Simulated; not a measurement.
# Dielectric response of LiBr (001) films, part 3 of 5

Aim: the electronic and static ε of rocksalt LiBr (001) from films of several thicknesses in a field.

Plane-wave DFT, PBE, built-in PAW (the session's first sound run).

So far. Step 9 (Response with the atoms relaxed, 6 atoms, units 3): The induced dipole is that of a conductor 8.19 Å thick. Step 10 (Relaxation, 10 atoms, units 5): The gap is 4.87 eV, with the valence edge 6.64 eV and the conduction edge 1.76 eV under the upper vacuum level.

## 11. Single point on the relaxed film, 10 atoms, units 5

The next thickness, treated alike, so that differences show the interior and the faces cancel.

The input, input.yaml:

```yaml
crystal:
  lattice:
    - [3.8890873, 0.0, 0.0]
    - [0.0, 3.8890873, 0.0]
    - [0.0, 0.0, 29.0]
  atoms:
    - { symbol: Li, position: [0.5, 0.5, 0.3156442443] }
    - { symbol: Br, position: [0.0, 0.0, 0.3074060521] }
    - { symbol: Li, position: [0.0, 0.0, 0.4017165316] }
    - { symbol: Br, position: [0.5, 0.5, 0.4051737366] }
    - { symbol: Li, position: [0.5, 0.5, 0.5000000022] }
    - { symbol: Br, position: [0.0, 0.0, 0.4999999992] }
    - { symbol: Li, position: [0.0, 0.0, 0.5982834688] }
    - { symbol: Br, position: [0.5, 0.5, 0.5948262608] }
    - { symbol: Li, position: [0.5, 0.5, 0.6843557574] }
    - { symbol: Br, position: [0.0, 0.0, 0.692593947] }
kpoints:
  mp_grid: { grid: [8, 8, 1] }
hamiltonian:
  xc: pbe
scf:
  occupations: { method: fixed }
  convergence: { dr2_threshold: 1.0e-09 }
efield:
  axis: 3
  dipole_correction: true
  ramp_position: 0.97
  ramp_width: 0.06
output:
  eigenvalues: true
  write_potential: true
  write_density: true
  volumetric_format: npy
  elf: true
```

On the command line:

```bash
$ dft run input.yaml --threads 8 --pin off --max-ram 12288MiB --backend cpu --events-out ev --progress --plain --runs-dir out
```

Numbers of over 12 decimals in the logs are rounded to 6 here.

Output:

```text
[...]
Crystal: 10 atoms, lattice volume = 438.625 Å³
Basis set: ecut = 420 eV, 8681 PW (Γ)
Bands: 35, of which v1, the nominal top of the filled ones, is band 25 counted from 1 (24 counted from 0)
Symmetry: 8 space group operations
k-points: 15 of 64
[...]
k-point 1: bands = [... 21 lower, -2.7363, -2.6908, -2.6077, -2.5486, 2.6763, 2.8092, 3.4592, 4.0726, ... 6 higher]
  k-point 2: bands = [... 21 lower, -2.7702, -2.7525, -2.6192, -2.5285, 3.2254, 3.2687, 3.5267, 3.9568, ... 6 higher]
  k-point 14: bands = [... 21 lower, -3.7775, -3.4791, -3.1024, -3.1023, 3.7931, 3.9144, 3.9595, 4.5548, ... 6 higher]
[key lines of the parts left out:]
SCF converged after 7 iterations
Free energy (F): -14954.617944 eV
Fermi energy:    -2.528516 eV
Dipole field:    D = 0.000000 V/Å  (p = 0.000000 e·Å, saw-weighted, corrected)
Work function:   Φ+ = 6.6357 eV   Φ− = 6.6357 eV
```

Wall time 3.2 s (8 threads of Arm Neoverse V2, shared host); peak memory 1 GiB.

The gap is 4.87 eV, with the valence edge 6.64 eV and the conduction edge 1.76 eV under the upper vacuum level.

## 12. Single point, 10 atoms, units 5, field 0.05 V/Å

Edit input.yaml of step 11 so:

```diff
@@ -22,3 +22,3 @@
   occupations: { method: fixed }
-  convergence: { dr2_threshold: 1.0e-09 }
+  convergence: { dr2_threshold: 1.0e-10 }
 efield:
@@ -28,4 +28,4 @@
   ramp_width: 0.06
+  amplitude: 0.05
 output:
-  eigenvalues: true
   write_potential: true
@@ -33,2 +33 @@
   volumetric_format: npy
-  elf: true
```

Output:

```text
[...]
Crystal: 10 atoms, lattice volume = 438.625 Å³
Basis set: ecut = 420 eV, 8681 PW (Γ)
Bands: 35, of which v1, the nominal top of the filled ones, is band 25 counted from 1 (24 counted from 0)
Symmetry: 8 space group operations
k-points: 15 of 64
[...]
k-point 0: bands = [... 21 lower, -2.7256, -2.6755, -2.5471, -2.5471, 2.3145, 2.6215, 3.3822, 3.8709, ... 6 higher]
  k-point 1: bands = [... 21 lower, -2.7334, -2.6956, -2.5998, -2.5307, 2.6247, 2.8527, 3.4573, 4.0425, ... 6 higher]
  k-point 2: bands = [... 21 lower, -2.7851, -2.7273, -2.6315, -2.5003, 3.1350, 3.3538, 3.5247, 3.9565, ... 6 higher]
  k-point 14: bands = [... 21 lower, -3.7475, -3.4793, -3.1842, -3.0208, 3.7646, 3.9127, 3.9836, 4.5580, ... 6 higher]
[key lines of the parts left out:]
SCF converged after 11 iterations
Free energy (F): -14954.618998 eV
Fermi energy:    -2.465194 eV
Dipole field:    D = 0.017380 V/Å  (p = 0.042128 e·Å, saw-weighted, corrected)
```

Wall time 3.6 s (8 threads); peak memory 0.99 GiB; 28 s of CPU time.

The dipole is 0.0421 e·Å, and the gap on the mesh 4.780 eV.

## 13. Single point, 10 atoms, units 5, field -0.05 V/Å

Edit input.yaml of step 12 so:

```diff
@@ -28,3 +28,3 @@
   ramp_width: 0.06
-  amplitude: 0.05
+  amplitude: -0.05
 output:
```

Output:

```text
[...]
Crystal: 10 atoms, lattice volume = 438.625 Å³
Basis set: ecut = 420 eV, 8681 PW (Γ)
Bands: 35, of which v1, the nominal top of the filled ones, is band 25 counted from 1 (24 counted from 0)
Symmetry: 8 space group operations
k-points: 15 of 64
[...]
k-point 0: bands = [... 21 lower, -2.7256, -2.6755, -2.5471, -2.5471, 2.3145, 2.6215, 3.3822, 3.8709, ... 6 higher]
  k-point 1: bands = [... 21 lower, -2.7334, -2.6956, -2.5998, -2.5307, 2.6247, 2.8527, 3.4573, 4.0425, ... 6 higher]
  k-point 2: bands = [... 21 lower, -2.7851, -2.7273, -2.6315, -2.5003, 3.1350, 3.3538, 3.5247, 3.9565, ... 6 higher]
  k-point 14: bands = [... 21 lower, -3.7475, -3.4793, -3.1842, -3.0208, 3.7646, 3.9127, 3.9836, 4.5580, ... 6 higher]
[key lines of the parts left out:]
SCF converged after 11 iterations
Free energy (F): -14954.618998 eV
Fermi energy:    -2.465192 eV
Dipole field:    D = -0.017380 V/Å  (p = -0.042128 e·Å, saw-weighted, corrected)
```

It took 3.7 s on 8 threads; peak memory 0.99 GiB.

The dipole is -0.0421 e·Å, and the gap on the mesh 4.780 eV.

## 14. Response with the atoms held, 10 atoms, units 5

This step: plane-wave DFT, PBE, built-in PAW; response to a field along the normal, atoms held.

Local field over the applied field, running mean. From the potentials at -0.05 and 0.05 V/Å; running mean over 2.75 Å, taken twice. Table of local field over applied field by z:

z (Å), local field over applied field and a bar from the least value:
```
        4      0.998 ##############################
        5      0.984 #############################
        6      0.912 ##########################
        7      0.741 ###################
        8      0.515 ##########
        9      0.350 ###
       10      0.290 
       11      0.290 
       12      0.294 
       13      0.294 
       14      0.292 
       15      0.292 
       16      0.294 
       17      0.294 
       18      0.290 
       19      0.290 
       20      0.350 ###
       21      0.515 ##########
       22      0.741 ###################
       23      0.912 ##########################
       24      0.984 #############################
```

The induced dipole is that of a conductor 10.08 Å thick.

## 15. Field on, atoms free, 10 atoms, units 5, field 0.05 V/Å

This step: plane-wave DFT, PBE, built-in PAW.

The same pair of relaxations in the field for this thickness.

Edit input.yaml of step 13 so:

```diff
@@ -28,3 +28,6 @@
   ramp_width: 0.06
-  amplitude: -0.05
+  amplitude: 0.05
+relax:
+  f_tol: 0.0006
+  max_steps: 70
 output:
```

Output:

```text
[...]
Crystal: 10 atoms, lattice volume = 438.625 Å³
Basis set: ecut = 420 eV, 8681 PW (Γ), exchange–correlation on 54×54×400 points (8 copies of the dense FFT grid, shifted against one another)
Bands: 35, of which v1, the nominal top of the filled ones, is band 25 counted from 1 (24 counted from 0)
Symmetry: 8 space group operations
k-points: 15 of 64
[...]
- { symbol: Br, position: [0, 0.0, 0.307190] }
    - { symbol: Li, position: [0, 0.0, 0.401851] }
    - { symbol: Br, position: [0.5, 0.5, 0.405054] }
    - { symbol: Li, position: [0.5, 0.5, 0.500126] }
    - { symbol: Br, position: [0, 0.0, 0.499842] }
    - { symbol: Li, position: [0, 0.0, 0.598510] }
    - { symbol: Br, position: [0.5, 0.5, 0.594776] }
    - { symbol: Li, position: [0.5, 0.5, 0.684487] }
    - { symbol: Br, position: [0, 0.0, 0.692476] }
[key lines of the parts left out:]
SCF converged after 6 iterations
Free energy (F): -14954.619269 eV
Fermi energy:    -2.527862 eV
Dipole field:    D = 0.022858 V/Å  (p = 0.055407 e·Å, saw-weighted, corrected)
```

The job ended after 10 s (8 threads; peak memory 0.95 GiB; 76 s of CPU time).

The steps of the relaxation:

| step | energy less that of the first step (eV) | largest force component (eV/Å) |
| --- | --- | --- |
| 1 | 0.0000 | 0.0186 |
| 2 | 0.0001 | 0.0316 |
| 3 | -0.0003 | 0.0022 |
| 4 | -0.0003 | 0.0078 |
| 5 | -0.0003 | 0.0006 |

Relaxation steps 2, 4 were tried and not accepted.

Forces are held to the 8 operations that the run works with; a distortion that breaks them can't arise in this run.

Final coordinates:

```xyz
10
Lattice="3.8891 0.0000 0.0000 0.0000 3.8891 0.0000 0.0000 0.0000 29.0000" Properties=species:S:1:pos:R:3
Li    1.9445    1.9445    9.1549
Br    0.0000    0.0000    8.9085
Li    0.0000    0.0000   11.6537
Br    1.9445    1.9445   11.7466
Li    1.9445    1.9445   14.5037
Br    0.0000    0.0000   14.4954
Li    0.0000    0.0000   17.3568
Br    1.9445    1.9445   17.2485
Li    1.9445    1.9445   19.8501
Br    0.0000    0.0000   20.0818
```

The relaxation took 5 steps and lowered the energy by 3.3e-4 eV; the largest force on the free atoms ends at 5.7e-4 eV/Å.

The dipole is 0.0554 e·Å, and the gap on the mesh 4.867 eV.

## 16. Field on, atoms free, 10 atoms, units 5, field -0.05 V/Å

The opposite sign, again from the field-free geometry; the difference of the two cancels what relaxes without a field.

Edit input.yaml of step 15 so:

```diff
@@ -28,3 +28,3 @@
   ramp_width: 0.06
-  amplitude: 0.05
+  amplitude: -0.05
 relax:
```

Output:

```text
[...]
Crystal: 10 atoms, lattice volume = 438.625 Å³
Basis set: ecut = 420 eV, 8681 PW (Γ), exchange–correlation on 54×54×400 points (8 copies of the dense FFT grid, shifted against one another)
Bands: 35, of which v1, the nominal top of the filled ones, is band 25 counted from 1 (24 counted from 0)
Symmetry: 8 space group operations
k-points: 15 of 64
[...]
- { symbol: Br, position: [0, 0.0, 0.307515] }
    - { symbol: Li, position: [0, 0.0, 0.401484] }
    - { symbol: Br, position: [0.5, 0.5, 0.405223] }
    - { symbol: Li, position: [0.5, 0.5, 0.499886] }
    - { symbol: Br, position: [0, 0.0, 0.500156] }
    - { symbol: Li, position: [0, 0.0, 0.598156] }
    - { symbol: Br, position: [0.5, 0.5, 0.594953] }
    - { symbol: Li, position: [0.5, 0.5, 0.684313] }
    - { symbol: Br, position: [0, 0.0, 0.692813] }
[key lines of the parts left out:]
SCF converged after 5 iterations
Free energy (F): -14954.619269 eV
Fermi energy:    -2.527735 eV
Dipole field:    D = -0.022838 V/Å  (p = -0.055358 e·Å, saw-weighted, corrected)
```

Wall time 11 s (8 threads); peak memory 0.97 GiB; 86 s of CPU time.

The steps of the relaxation:

| step | energy less that of the first step (eV) | largest force component (eV/Å) |
| --- | --- | --- |
| 1 | 0.0000 | 0.0186 |
| 2 | 0.0001 | 0.0316 |
| 3 | -0.0003 | 0.0022 |
| 4 | -0.0003 | 0.0010 |
| 5 | -0.0003 | 0.0015 |
| 6 | -0.0003 | 0.0003 |

Relaxation step 2 was tried and not accepted.

Forces are held to the 8 operations that the run works with; a distortion that breaks them can't arise in this run.

The relaxation took 6 steps and lowered the energy by 3.3e-4 eV; the largest force on the free atoms ends at 3.0e-4 eV/Å.

The dipole is -0.0554 e·Å, and the gap on the mesh 4.866 eV.

## 17. Response with the atoms relaxed, 10 atoms, units 5

This step: plane-wave DFT, PBE, built-in PAW; response to a field along the normal, atoms relaxed.

Local field over the applied field, running mean. From the potentials at -0.05 and 0.05 V/Å; running mean over 2.75 Å, taken twice. The local field over applied field by z:

z (Å), local field over applied field and a bar from the least value:
```
      4.5      0.992 ##############################
      5.0      0.972 #############################
      5.5      0.899 ############################
      6.0      0.780 ########################
      6.5      0.717 #######################
      7.0      0.666 #####################
      7.5      0.549 ##################
      8.0      0.439 ###############
      8.5      0.437 ###############
      9.0      0.363 #############
      9.5      0.173 ########
     10.0      0.063 #####
     10.5      0.028 ####
     11.0     -0.034 ##
     11.5     -0.123 
     12.0     -0.073 #
     12.5      0.026 ####
     13.0      0.054 #####
     13.5      0.071 #####
     14.0      0.144 #######
     14.5      0.200 #########
     15.0      0.144 #######
     15.5      0.072 #####
     16.0      0.054 #####
     16.5      0.028 ####
     17.0     -0.069 #
     17.5     -0.118 
     18.0     -0.031 ##
     18.5      0.030 ####
     19.0      0.065 #####
     19.5      0.178 ########
     20.0      0.372 #############
     20.5      0.443 ###############
     21.0      0.441 ###############
     21.5      0.549 ##################
     22.0      0.664 #####################
     22.5      0.711 ######################
     23.0      0.774 ########################
     23.5      0.897 ###########################
     24.0      0.971 #############################
     24.5      0.992 ##############################
```

The induced dipole is that of a conductor 13.25 Å thick.

## 18. Relaxing the film, 16 atoms, units 8

This step: plane-wave DFT, PBE, built-in PAW.

System of this step: LiBr (001), 8 units. The cell holds 16 atoms: 8 Li and 8 Br. Its edges and angles: a = 3.889 Å, b = 3.889 Å, c = 37.250 Å, α = 90.0°, β = 90.0°, γ = 90.0°. It derives from LiBr (rocksalt LiBr). Vacuum lies along c.

The next thickness, treated alike, so that differences show the interior and the faces cancel.

The input, input.yaml:

```yaml
crystal:
  lattice:
    - [3.8890873, 0.0, 0.0]
    - [0.0, 3.8890873, 0.0]
    - [0.0, 0.0, 37.25]
  atoms:
    - { symbol: Li, position: [0.5, 0.5, 0.2416107383] }
    - { symbol: Br, position: [0.0, 0.0, 0.2416107383] }
    - { symbol: Li, position: [0.0, 0.0, 0.3154362416] }
    - { symbol: Br, position: [0.5, 0.5, 0.3154362416] }
    - { symbol: Li, position: [0.5, 0.5, 0.389261745] }
    - { symbol: Br, position: [0.0, 0.0, 0.389261745] }
    - { symbol: Li, position: [0.0, 0.0, 0.4630872483] }
    - { symbol: Br, position: [0.5, 0.5, 0.4630872483] }
    - { symbol: Li, position: [0.5, 0.5, 0.5369127517] }
    - { symbol: Br, position: [0.0, 0.0, 0.5369127517] }
    - { symbol: Li, position: [0.0, 0.0, 0.610738255] }
    - { symbol: Br, position: [0.5, 0.5, 0.610738255] }
    - { symbol: Li, position: [0.5, 0.5, 0.6845637584] }
    - { symbol: Br, position: [0.0, 0.0, 0.6845637584] }
    - { symbol: Li, position: [0.0, 0.0, 0.7583892617] }
    - { symbol: Br, position: [0.5, 0.5, 0.7583892617] }
kpoints:
  mp_grid: { grid: [8, 8, 1] }
hamiltonian:
  xc: pbe
scf:
  occupations: { method: fixed }
  convergence: { dr2_threshold: 1.0e-09 }
efield:
  axis: 3
  dipole_correction: true
  ramp_position: 0.97
  ramp_width: 0.06
relax:
  f_tol: 0.003
  max_steps: 100
output:
  write_potential: true
  write_density: true
  volumetric_format: npy
```

Output:

```text
[...]
Crystal: 16 atoms, lattice volume = 563.406 Å³
Basis set: ecut = 420 eV, 11117 PW (Γ), exchange–correlation on 54×54×500 points (8 copies of the dense FFT grid, shifted against one another)
Bands: 56, of which v1, the nominal top of the filled ones, is band 40 counted from 1 (39 counted from 0)
Symmetry: 8 space group operations
k-points: 15 of 64
[...]
- { symbol: Li, position: [0.5, 0.5, 0.537533] }
    - { symbol: Br, position: [0, 0.0, 0.536959] }
    - { symbol: Li, position: [0, 0.0, 0.610196] }
    - { symbol: Br, position: [0.5, 0.5, 0.611325] }
    - { symbol: Li, position: [0.5, 0.5, 0.688117] }
    - { symbol: Br, position: [0, 0.0, 0.684968] }
    - { symbol: Li, position: [0, 0.0, 0.754622] }
    - { symbol: Br, position: [0.5, 0.5, 0.761214] }
[key lines of the parts left out:]
SCF converged after 6 iterations
Free energy (F): -23927.498302 eV
Fermi energy:    -1.507722 eV
Dipole field:    D = -0.000000 V/Å  (p = -0.000001 e·Å, saw-weighted, corrected)
Work function:   Φ+ = 6.6188 eV   Φ− = 6.6188 eV
```

It took 24 s on 8 threads; peak memory 1.5 GiB.

The steps of the relaxation:

| step | energy less that of the first step (eV) | largest force component (eV/Å) |
| --- | --- | --- |
| 1 | 0.0000 | 0.2869 |
| 2 | -0.0311 | 0.2681 |
| 3 | -0.0717 | 0.0344 |
| 4 | -0.0738 | 0.0092 |
| 5 | -0.0739 | 0.0009 |
| 6 | -0.0739 | 0.0007 |

The run keeps the 8 symmetry operations that it works with, so distortions that break them were not tested.

The atoms that moved most (Å):

| atom | dx | dy | dz | length |
| --- | --- | --- | --- | --- |
| Li15 | 0.000 | 0.000 | -0.140 | 0.140 |
| Li1 | 0.000 | 0.000 | 0.140 | 0.140 |
| Li3 | 0.000 | 0.000 | -0.132 | 0.132 |
| Li13 | 0.000 | 0.000 | 0.132 | 0.132 |
| Br16 | 0.000 | 0.000 | 0.105 | 0.105 |
| Br2 | 0.000 | 0.000 | -0.105 | 0.105 |
| Li7 | 0.000 | 0.000 | -0.023 | 0.023 |
| Li9 | 0.000 | 0.000 | 0.023 | 0.023 |

Running mean over 2.75 Å of the planar mean; the ramp of the sawtooth is left out. Table of electron's electrostatic potential energy less the highest filled level by z:

| z (Å) | electron's electrostatic potential energy less the highest filled level (eV) |
| --- | --- |
| 4 | 6.62 |
| 5 | 6.62 |
| 6 | 6.57 |
| 7 | 5.60 |
| 8 | 0.856 |
| 9 | -0.647 |
| 10 | -0.737 |
| 11 | -0.839 |
| 12 | -0.764 |
| 13 | -0.550 |
| 14 | -0.670 |
| 15 | -0.711 |
| 16 | -0.707 |
| 17 | -0.729 |
| 18 | -0.691 |
| 19 | -0.665 |
| 20 | -0.726 |
| 21 | -0.710 |
| 22 | -0.705 |
| 23 | -0.688 |
| 24 | -0.551 |
| 25 | -0.725 |
| 26 | -0.844 |
| 27 | -0.790 |
| 28 | -0.708 |
| 29 | 0.0675 |
| 30 | 4.65 |
| 31 | 6.51 |
| 32 | 6.61 |
| 33 | 6.62 |

The relaxation took 6 steps and lowered the energy by 0.074 eV; the largest force on the free atoms ends at 7.2e-4 eV/Å.

The gap is 4.88 eV, with the valence edge 6.62 eV and the conduction edge 1.74 eV under the upper vacuum level.

## 19. Comparing the runs

Times are for 8 threads of Arm Neoverse V2, shared host. The runs compared:

| no. | units | gap by band count (eV) | ionisation energy, upper face (eV) | electron affinity, upper face (eV) | time | memory (GiB) |
| --- | --- | --- | --- | --- | --- | --- |
| 1 | 3 | 4.823 | 6.605 | 1.782 | 5.4 s | 0.73 |
| 2 | 5 | 4.872 | 6.636 | 1.763 | 9.6 s | 0.98 |
| 3 | 8 | 4.877 | 6.619 | 1.741 | 24 s | 1.5 |

The valence density, planar mean (3) oscillates, so the rows of the table below give means over windows of 1 Å about each position, cut where the curve ends. Its maxima inside the range that stand out by 2 % of the span (Å: e/Å³): 9.1: 0.511, 11.8: 0.514, 14.4: 0.511. Its minima: 10.3: 0.0722, 13.2: 0.0722.

The runs together. Valence density, planar mean against z; means over each step:

| z (Å) | 3 (e/Å³) | 5 (e/Å³) | 8 (e/Å³) |
| --- | --- | --- | --- |
| 5 | 2.3e-5 | 2.4e-5 | 2.5e-5 |
| 6 | 4.4e-4 | 4.7e-4 | 4.9e-4 |
| 7 | 0.00859 | 0.00928 | 0.00984 |
| 8 | 0.127 | 0.133 | 0.137 |
| 9 | 0.400 | 0.397 | 0.398 |
| 10 | 0.135 | 0.133 | 0.128 |
| 11 | 0.204 | 0.220 | 0.229 |
| 12 | 0.378 | 0.362 | 0.353 |
| 13 | 0.100 | 0.102 | 0.101 |
| 14 | 0.316 | 0.297 | 0.296 |
| 15 | 0.274 | 0.297 | 0.297 |
| 16 | 0.0381 | 0.103 | 0.104 |
| 17 | 0.00195 | 0.360 | 0.379 |
| 18 | 9.9e-5 | 0.221 | 0.201 |
| 19 | 5.0e-6 | 0.133 | 0.136 |
| 20 | 0 | 0.397 | 0.405 |
| 21 | 0 | 0.133 | 0.139 |
| 22 | 0 | 0.00932 | 0.202 |
| 23 | 0 | 5.2e-4 | 0.404 |

(Part 3 of 5 ends here.)

[Logs are printed without paths, hosts, clocks, repeated set-up lines and the standing remarks that a program may print on its own settings, such as how far it seeks lower states.]

[Hosts, paths, dates, database ids (printed as entryN), source tags and the programs' standing remarks are cut or masked in the printed files.]

[Maps of the electrostatic potential energy from the program leave out the sawtooth potential of an applied field or a dipole correction, so their vacuum need not be flat; planar profiles and work functions include it.]
